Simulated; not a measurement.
# Angle-resolved view of the (110) face of zinc-blende GaP (30-atom slab), part 2 of 3

Aim: the bands that angle-resolved photoemission would see on the (110) face of zinc-blende GaP (30-atom slab), and the vacuum level.

DFT, PBEsol, plane-wave PAW, scalar-relativistic; PAW set soft_1.

So far, gap on the k-mesh (eV): step 2 (relaxation) 0.982.

## 3. Layer-resolved bands, DOS and potential

This is the main run. States are solved along the surface zone's path and weighed by where they lie along the normal, since photoemission sees the top layers.

Contents of input.yaml:

```yaml
crystal:
  lattice:
    - [3.8544390642, 0.0, 0.0]
    - [0.0, 5.451, 0.0]
    - [0.0, 0.0, 41.2810734497]
  atoms:
    - { symbol: P, position: [0.5, 0.2758075216, 0.8309513601] }
    - { symbol: Ga, position: [0.0, 0.0693371707, 0.8155348608] }
    - { symbol: Ga, position: [0.5, 0.4961371017, 0.7814500817] }
    - { symbol: P, position: [0.0, 0.7456350803, 0.7789905125] }
    - { symbol: Ga, position: [0.0, 0.000696705, 0.732301664] }
    - { symbol: P, position: [0.5, 0.2517794784, 0.7335031745] }
    - { symbol: Ga, position: [0.5, 0.4993043225, 0.6867554745] }
    - { symbol: P, position: [0.0, 0.749043087, 0.6861004955] }
    - { symbol: Ga, position: [0.0, 0.0011224496, 0.6397518636] }
    - { symbol: P, position: [0.5, 0.2503399951, 0.6399793887] }
    - { symbol: Ga, position: [0.5, 0.5, 0.593370611] }
    - { symbol: P, position: [0.0, 0.75, 0.593370611] }
    - { symbol: Ga, position: [0.0, 0.0, 0.546685306] }
    - { symbol: P, position: [0.5, 0.25, 0.546685306] }
    - { symbol: Ga, position: [0.5, 0.5, 0.5] }
    - { symbol: P, position: [0.0, 0.75, 0.5] }
    - { symbol: Ga, position: [0.0, 0.0, 0.453314694] }
    - { symbol: P, position: [0.5, 0.25, 0.453314694] }
    - { symbol: Ga, position: [0.5, 0.5, 0.406629389] }
    - { symbol: P, position: [0.0, 0.75, 0.406629389] }
    - { symbol: Ga, position: [0.0, 0.0011224496, 0.3602481364] }
    - { symbol: P, position: [0.5, 0.2503399951, 0.3600206113] }
    - { symbol: Ga, position: [0.5, 0.4993043225, 0.3132445255] }
    - { symbol: P, position: [0.0, 0.749043087, 0.3138995045] }
    - { symbol: Ga, position: [0.0, 0.000696705, 0.267698336] }
    - { symbol: P, position: [0.5, 0.2517794784, 0.2664968255] }
    - { symbol: Ga, position: [0.5, 0.4961371017, 0.2185499183] }
    - { symbol: P, position: [0.0, 0.7456350803, 0.2210094875] }
    - { symbol: Ga, position: [0.0, 0.0693371707, 0.1844651392] }
    - { symbol: P, position: [0.5, 0.2758075216, 0.1690486399] }
kpoints:
  mp_grid: { grid: [8, 6, 1] }
scf:
  occupations: { method: fermi_dirac, width: 0.02 }
  n_extra_bands: 32
hamiltonian:
  xc: pbesol
  pseudopotentials: { kind: paw, paw: { folder: soft_1 }, xc_functional: pbe }
output:
  forces: true
  write_potential: true
  volumetric_format: []
  dos:
    projected:
      site_lists:
        layer_1: [1, 0]
        layer_2: [2, 3]
        layer_3: [4, 5]
        middle: [14, 15]
        other_layers: [6, 7, 8, 9, 10, 11, 12, 13, 16, 17, 18, 19, 20, 21, 22, 23, 24, 25, 26, 27, 28, 29]
    de: 0.05
    e_range: [-30, 12]
    method: { smearing: { sigma: 0.12, scheme: gaussian } }
  eigenstates:
    kpoints:
      - [0.5, 0.0, 0.0]
      - [0.45, 0.0, 0.0]
      - [0.4, 0.0, 0.0]
      - [0.35, 0.0, 0.0]
      - [0.3, 0.0, 0.0]
      - [0.25, 0.0, 0.0]
      # [... 28 more points ...]
      - [0.5, 0.125, 0.0]
      - [0.5, 0.0625, 0.0]
    e_range: [-8.0, 6.0]
    unfold:
      supercell_matrix: [[1, 0, 0], [0, 1, 0], [0, 0, 1]]
      layers:
        axis: 3
        edges: [0.072152, 0.243753, 0.425293, 0.574707, 0.756244, 0.927845]
```

Started as:

```
dft run input.yaml --threads 4 --pin off --max-ram 11264MiB --backend cpu --events-out ev --progress --plain --runs-dir out
```

Numbers of over 12 decimals in the logs are rounded to 6 here.

The program printed:

```text
[...]
Crystal: 30 atoms, lattice volume = 867.338 Å³
Basis set: ecut = 420 eV, 16967 PW (Γ), exchange–correlation on 54×80×576 points (8 copies of the dense FFT grid, shifted against one another)
Bands: 167, of which v1, the nominal top of the filled ones, is band 135 counted from 1 (134 counted from 0)
Symmetry: 4 space group operations
[...]
k-points: 20 of 48 (time reversal used)
[...]
SCF iter   1: F=—  HF=-67262.528034 eV  |F-HF|=—  |Δ(HF+E_count)|=         —  Δρ=3.85e-2  dr2=1.43e1  ethr=3.10e-3  ⟨swp⟩=8.5  Hψ=15955  notcnv=0  defer=30
[...]
SCF iter  11: F=-67258.582077 eV  HF=-67258.582077 eV  |F-HF|=1.05e-8  |Δ(HF+E_count)|=   3.17e-7  Δρ=2.35e-6  dr2=5.69e-8  ethr=3.70e-11  ⟨swp⟩=21.6  Hψ=33418  notcnv=0
SCF 1 converged in 11 iterations: F = -67258.582077 eV  dr2 = 5.69e-8
[...]
NSCF: frozen V_eff on 36 k-points
[...]
SCF converged after 11 iterations
Free energy (F): -67258.582077 eV
[...]
Internal energy: -67258.582077 eV  (E = F + TS)
E sigma→0 (E₀):  -67258.582077 eV
Fermi energy:    3.775750 eV
[...]
--- Forces (eV/Å), atoms counted from 1 ---
  atom   1  P      0.00000000     0.00847844     0.00303124
  atom   2  Ga     0.00000000    -0.00341888    -0.00694857
  atom   3  Ga     0.00000000    -0.00629475    -0.02031578
  atom   4  P      0.00000000     0.00305347     0.01510368
  atom   5  Ga    -0.00000000    -0.00466665     0.00263442
  atom   6  P     -0.00000000    -0.00138039     0.01421138
  atom   7  Ga     0.00000000     0.01226573    -0.01547978
  atom   8  P      0.00000000    -0.00199944     0.00714195
  atom   9  Ga     0.00000000    -0.00467632     0.00396116
  atom  10  P      0.00000000    -0.00482175     0.00279430
  atom  11  Ga    -0.00000000     0.01619048    -0.01602656
  atom  12  P      0.00000000    -0.01051575    -0.05688397
  atom  13  Ga    -0.00000000    -0.00704706    -0.00250437
  atom  14  P      0.00000000     0.00271530    -0.00099319
  atom  15  Ga    -0.00000000     0.00124143    -0.00000000
  atom  16  P      0.00000000     0.00297302     0.00000000
  atom  17  Ga    -0.00000000    -0.00704706     0.00250437
  atom  18  P      0.00000000     0.00271530     0.00099319
  atom  19  Ga    -0.00000000     0.01619048     0.01602656
  atom  20  P      0.00000000    -0.01051575     0.05688397
  atom  21  Ga     0.00000000    -0.00467632    -0.00396116
  atom  22  P      0.00000000    -0.00482175    -0.00279430
  atom  23  Ga    -0.00000000     0.01226573     0.01547978
  atom  24  P      0.00000000    -0.00199944    -0.00714195
  atom  25  Ga    -0.00000000    -0.00466665    -0.00263442
  atom  26  P      0.00000000    -0.00138039    -0.01421138
  atom  27  Ga    -0.00000000    -0.00629475     0.02031578
  atom  28  P      0.00000000     0.00305347    -0.01510368
  atom  29  Ga    -0.00000000    -0.00341888     0.00694857
  atom  30  P      0.00000000     0.00847844    -0.00303124
  max |Σ_I F_I| component: 2.07e-5 eV/Å
--- Band table (eV; the first three rows and the last of 20) ---
  k-point 0: bands = [... 131 lower, 3.1782, 3.2233, 3.2486, 3.2869, 4.8563, 4.9248, 5.0368, 5.0615, ... 28 higher]
  k-point 1: bands = [... 131 lower, 2.9544, 2.9640, 3.0433, 3.0610, 4.8340, 4.9631, 5.1398, 5.3404, ... 28 higher]
  k-point 2: bands = [... 131 lower, 2.4347, 2.4575, 2.6777, 2.6807, 4.8865, 4.9560, 5.1501, 5.1512, ... 28 higher]
  k-point 19: bands = [... 131 lower, 2.1289, 2.1453, 2.5118, 2.5620, 4.7430, 4.9019, 5.1273, 5.5405, ... 28 higher]
```

Wall time 9.3 min (4 threads of Arm Neoverse V1, shared host); peak memory 5.7 GiB.

The column dr2 measures how far the density is from self-consistency, as an energy; F and HF (Harris–Foulkes) agree once it is small.

Numbers from this step:

| Item | Value |
| --- | --- |
| free energy | -67258.5821 eV |
| Fermi energy | 3.776 eV |
| gap on the k-mesh | 0.9840 eV |
| zero of energy | valence-band maximum |
| share of occupied states in no projected shell | 0.0026 of the occupied states in the window |
| ionisation potential, upper face | 5.302 eV |
| upper vacuum level less the lowest empty level (Kohn–Sham affinity) | 4.318 eV |
| ionisation potential, lower face | 5.302 eV |

A(k,E), total over k along the path and E. Zero: valence-band maximum.

Values in eV⁻¹, 12 rows by 16 columns, each cell a mean:
```
 5.7  6.9 11.0 11.5 11.1  9.3  6.6 10.2 11.5  9.7  6.9  8.4 11.1  7.1  6.1  5.5
 8.9 10.1  9.2 11.6  8.1  7.3  7.2  5.7  6.9 11.6 10.7  6.6  6.3  9.7  9.6  8.7
 9.1  7.3  5.9  5.3  9.2 10.0 10.2  9.4  7.7  2.8  3.0  4.3  4.0  5.5  7.9  9.2
 2.8  2.1  0.5  0.5  1.3  1.4  1.1  1.8  1.0  0.3  0.3  0.7  1.3  1.1  2.2  2.7
 0.4  0.4  0.9  2.5  6.3  5.2  1.4  0.6  0.6  0.5  0.4  0.4  0.4  0.4  0.4  0.4
 3.2  3.5  5.2  8.9  7.6  9.0 13.6 14.0 11.8 10.5  7.9  6.4  6.1  4.4  3.5  3.2
 7.0  9.0  9.1  7.7  7.4  8.1  9.7 14.0 16.1  9.1  9.5  9.0  8.3  9.7  8.3  7.2
15.1 11.6 10.7 10.0  8.4  8.2  7.6  2.5  1.6  9.3  6.1  7.4  8.6  9.8 14.7 15.9
 4.5  7.7  9.0  6.7  6.0  4.9  2.3  3.3  4.5  2.2  6.2  6.6  6.6  5.7  3.3  3.7
 2.4  3.4  2.4  2.2  2.3  2.1  2.5  3.9  3.8  6.5  2.9  0.5  0.4  0.4  0.5  0.9
 8.5  4.4  3.1  2.6  2.6  4.1  5.8  4.2  4.0  4.8 10.3  7.4  3.3  5.4  9.7 10.1
 4.1  5.2  4.9  4.5  4.4  3.6  2.2  2.5  2.5  2.1  2.1  7.2 11.2  9.2  4.8  4.1
```
Columns: k along the path (Å⁻¹) from 0 to 2.78 (not evenly spaced); rows upwards: E (eV) from -7.21 to 4.47.

A(k,E), top over k along the path and E. Zero: valence-band maximum.

Ten even steps from '0' (0.03 eV⁻¹) to '9' (3.17 eV⁻¹), each cell a mean:
```
1222234445444322344467554213443222111
3333334443333334455532112443221211223
3333455543222222210134554333453234443
3334432443334444444432112222124654333
3332123245445554333233333311111112323
1113310002332223333300000022233331111
3331000000000000000000000000000002333
0000000000000000000000000000000000000
0000000012333100000000000000000000000
1111122344344676433344433322222221111
3333333443333345899865544333333333333
4444433333333345668863334333333344444
4444434334444443210255222333333333344
3333334444333322100003521233334444333
3222334432222211110000243223333344433
2223443222221111112220002221111000012
0002211111111111111113200000000000000
0021111101100011111111340000000000000
3211111111110111111111235100000000123
5532111111111222111111124762122357755
2223222211111101111100000146677642222
0000000000000000000000000001110000000
```
Columns: k along the path (Å⁻¹) from 0 to 2.78 (not evenly spaced); rows upwards: E (eV) from -7.21 to 4.47.

A(k,E), middle over k along the path and E. Zero: valence-band maximum.

Ten even steps from '_' (0.05 eV⁻¹) to '@' (6.37 eV⁻¹), each cell a mean:
```
........::::--::------====--..::----======++==--::..::++**==--::::::::....
::::::::----**++==----::............::::::....__..::::::::::..........::::
------::----::====--::::..........______::--****==--::....::::..::--------
::::::==--::::----::::--========------==----....::::....__..--**==--::::::
::----..::::..__..::::::----------::----::________..............--==--::::
--::::..__________..::......__........______________________________..::--
__________________________________________________________________________
__________________________________________________________________________
________________..::----::..______________________________________________
______________..--::::::--==++--__________________________________________
__________..::::::::::::::::::++%%##**++****++====----::--::..........____
........::--::::::::::::::::::::--**@@##==::--------------------::::......
::::--++--::--::::::::::::::--==----..--++--....--::::::::::::--==----::::
####**----==--::----::::----::--::______..==--....::--::::::::--==++==**##
==------==------::::::::..::::______________--==......::::::::--==++**++==
__..::::--------::::::::::..________....______..--------------::..________
____......________....____________......::::______________________________
__....__________________________............--____________________________
--..__________________________......____......==--__________________..::--
::--::..______..________..::::..................--++..________..--====::::
::::::------::::::::::::--::..::....::....::......::**########**==::::::::
________________________________________________________..________________
```
Columns: k along the path (Å⁻¹) from 0 to 2.78 (not evenly spaced); rows upwards: E (eV) from -7.21 to 4.47.

Peaks of A(k,E) at the labelled points: for each region the eleven nearest the zero at most, each over 6 % of that point's highest, and the highest may be left out; weight and spread sum the levels within three half widths or 0.3 eV, so near peaks share levels. Peaks of the spectral function, the first 40 of 132 rows:

```csv
point,weight on,E (eV),A (1/eV),weight near the peak,rms spread of levels (eV)
X,total,-2.05,9.269,4,0.124
X,total,-1.91,8.168,5,0.17
X,total,-1.79,7.731,4,0.148
X,total,-1.63,7.113,4,0.157
X,total,-1.49,6.67,4,0.174
X,total,-1.33,5.808,2,0.085
X,total,-0.91,8.118,2,0.019
X,total,0.99,8.401,2,0.004
X,total,1.75,13.31,6,0.139
X,total,2.07,12.98,6,0.172
X,total,2.35,7.162,5,0.201
X,top,-2.39,1.509,0.776,0.205
X,top,-2.05,1.934,1.12,0.121
X,top,-1.91,2.395,1.3,0.151
X,top,-1.79,2.207,1.084,0.127
X,top,-1.33,0.673,0.206,0.082
X,top,-0.91,3.028,0.783,0.019
X,top,0.99,3.115,0.773,0.004
X,top,1.77,0.834,0.41,0.121
X,top,1.95,1.176,0.622,0.15
X,top,2.09,1.282,0.617,0.157
X,top,2.35,1.068,0.66,0.19
X,middle,-3.11,3.356,2.274,0.192
X,middle,-2.71,9.039,3.004,0.095
X,middle,-2.41,2.265,1.284,0.126
X,middle,-2.05,1.632,0.482,0.099
X,middle,-1.49,1.942,0.824,0.132
X,middle,-1.33,1.627,0.686,0.085
X,middle,1.71,4.496,1.585,0.075
X,middle,2.11,1.899,0.687,0.139
X,middle,2.37,1.444,1.027,0.189
X,middle,2.55,2.467,0.929,0.114
X,middle,2.89,1.461,0.546,0.141
Γ,total,-2.45,9.055,7,0.169
Γ,total,-2.29,13.89,5,0.132
Γ,total,-2.05,6.625,5,0.207
Γ,total,-1.67,10.86,4,0.109
Γ,total,-1.47,6.59,4,0.109
Γ,total,-1.01,10.57,4,0.105
Γ,total,-0.41,12.49,6,0.161
```

The DOS has structure finer than the step of the table below, so its rows give means over 1 eV, whole bins alone (the curve runs from -16.6 to 4.26 eV). Peaks (eV: height): total -14.5: 452; P 3p -6.4: 12.3, -2.5: 15.4, -1.9: 16.4, 2.9: 6.96; Ga 4p -9.7: 4.98, -2.5: 7.33, -1.9: 6.79, 2.8: 6.65; P 3s -14.6: 2.98, -9.7: 10.5, -6.3: 1.42, 2.8: 2.90; Ga 4s -10.4: 2.65, -6.4: 10.9, 2.9: 5.76.

Table of DOS by E, zero at the valence-band maximum; means over each step; values in states/eV/cell:

```csv
E (eV),total,P 3p,Ga 4p,P 3s,Ga 4s,Ga 3d
-16,0,0,0,0,0,0
-15,79.1,0.234,0.164,0.639,0.0440,78.0
-14,70.9,0.191,0.0370,0.100,0.00893,70.5
-13,0.0411,4.3e-4,0.00206,0.0205,0.0177,0
-12,3.38,0.126,0.587,1.52,1.07,0.0532
-11,8.51,0.416,2.03,3.97,1.82,0.227
-10,15.5,0.476,4.07,8.58,1.80,0.504
-9,2.60,0.0389,0.761,1.62,0.0977,0.0810
-8,0,0,0,0,0,0
-7,3.35,1.53,0.253,0.0958,1.43,0.00749
-6,15.5,6.86,1.59,1.12,5.73,0.0576
-5,5.50,2.45,0.638,0.788,1.56,0.0361
-4,9.32,5.17,2.57,0.610,0.874,0.0461
-3,17.9,10.8,5.40,0.563,0.856,0.0734
-2,21.0,13.9,5.84,0.384,0.559,0.0984
-1,15.3,11.4,3.19,0.285,0.193,0.0893
0,2.29,1.92,0.304,0.0221,0.0117,0.0182
1,0.827,0.0997,0.515,0.0940,0.0690,0.00168
2,10.7,2.18,3.94,1.32,2.21,0.0199
3,20.5,5.86,5.36,2.23,4.60,0.0335
```

Simulated valence spectra by photon energy, shown to 13 eV, since a deeper line would dwarf them at some energies; the 100 % can be that line's tail at the edge; this run's widths, added to any smearing of the DOS itself: Gaussian 0.2 eV, Lorentzian 0.2 eV plus 0.08 an eV of depth. Intensity against binding energy, zero at the valence-band maximum; values in % of the maximum within 13 eV:

```csv
binding energy (eV),21.2 eV,150 eV,1486.7 eV,8047.8 eV
-1.0,2.71,1.72,2.01,1.88
-0.5,4.64,2.13,2.55,2.46
0.0,14.8,3.99,4.87,4.61
0.5,64.5,13.4,14.8,13.6
1.0,92.9,17.9,21.7,22.7
1.5,97.6,17.1,24.5,29.0
2.0,92.5,15.3,25.9,35.0
2.5,77.3,12.6,24.6,36.8
3.0,63.7,11.0,22.8,38.4
3.5,51.6,9.87,21.5,39.4
4.0,31.0,7.85,17.1,34.8
4.5,21.2,7.37,16.1,37.8
5.0,21.5,8.16,18.6,48.1
5.5,25.2,9.44,23.3,65.7
6.0,30.5,11.0,29.6,91.5
6.5,23.9,9.76,26.4,86.8
7.0,9.91,7.49,14.4,36.9
7.5,5.29,7.44,11.3,19.8
8.0,4.50,8.46,12.2,17.8
8.5,5.79,10.5,16.0,23.4
9.0,11.0,14.7,26.1,42.9
9.5,18.4,20.3,42.1,79.0
10.0,19.4,23.2,49.8,99.3
10.5,15.5,25.0,48.4,92.7
11.0,9.92,28.0,45.3,75.0
11.5,-,34.0,45.9,59.5
12.0,-,44.9,52.0,46.5
12.5,-,65.0,67.7,37.2
```

Maxima picked by a test of local sharpness, so broad peaks and shoulders can be missing; peaks within 0.45 eV of a curve's cut are left out. Valence peaks, by row:

```csv
photon energy (eV),binding energy (eV),height (% of the maximum within 13 eV),main shell,its share (%)
21.2,9.811,19.85,Ga 4p,60.02
21.2,6.111,30.8,P 3p,76.42
21.2,1.711,100,P 3p,74.16
21.2,0.8112,96.46,P 3p,84.45
150,14.56,614.3,Ga 3d,99.9
150,6.111,11.11,Ga 3d,41.94
150,0.8112,19.4,P 3p,79.74
1487,14.51,571.7,Ga 3d,99.48
1487,10.11,50.15,P 3s,49.2
1487,6.211,30.66,Ga 4s,50.93
1487,1.861,26.44,P 3p,47.02
8048,14.51,154.4,Ga 3d,94.72
8048,10.11,100,P 3s,63.75
8048,6.261,99.54,Ga 4s,82.65
8048,3.411,39.63,Ga 4s,46.98
```

The planar mean, electrostatic potential oscillates, so the rows of the table below give means over windows of 2.01 Å about each position, cut where the curve ends. Its maxima inside the range that stand out by 2 % of the span (Å: eV): 7.7: 1.03, 10.0: 0.188, 12.0: -0.129, 13.9: -0.0198, 15.8: -0.109, 17.8: -1.6e-5, 19.6: -0.0163, 21.6: -0.0163, 23.5: -1.6e-5, 25.5: -0.109, 27.4: -0.0198, 29.2: -0.129, 31.2: 0.188, 33.5: 1.03. Its first 14 minima: 7.0: -3.53, 9.3: -3.05, 10.8: -2.67, 13.2: -2.65, 14.6: -2.58, 17.1: -2.54, 18.5: -2.54, 20.9: -2.53, 22.8: -2.54, 24.2: -2.54, 26.7: -2.58, 28.1: -2.65, 30.5: -2.67, 32.0: -3.05.

From the valence-band maximum. Table of planar mean, electrostatic potential by z; means over each step:

```csv
z (Å),"planar mean, electrostatic potential (eV)"
1.00,5.30
3.01,5.30
5.02,5.02
7.03,-0.509
9.04,-2.03
11.05,-1.60
13.06,-1.66
15.07,-1.67
17.08,-1.68
19.09,-1.69
21.10,-1.71
23.11,-1.72
25.12,-1.74
27.13,-1.79
29.14,-1.67
31.15,-1.87
33.16,-1.36
35.17,1.90
37.18,5.28
39.20,5.30
```

[end of part 2 of 3]

[Logs are printed without paths, hosts, clocks, repeated set-up lines and the standing remarks that a program may print on its own settings, such as how far it seeks lower states.]

[Hosts, paths, dates, database ids (printed as entryN), source tags and the programs' standing remarks are cut or masked in the printed files.]

[Maps of the electrostatic potential energy from the program leave out the sawtooth potential of an applied field or a dipole correction, so their vacuum need not be flat; work functions include it.]
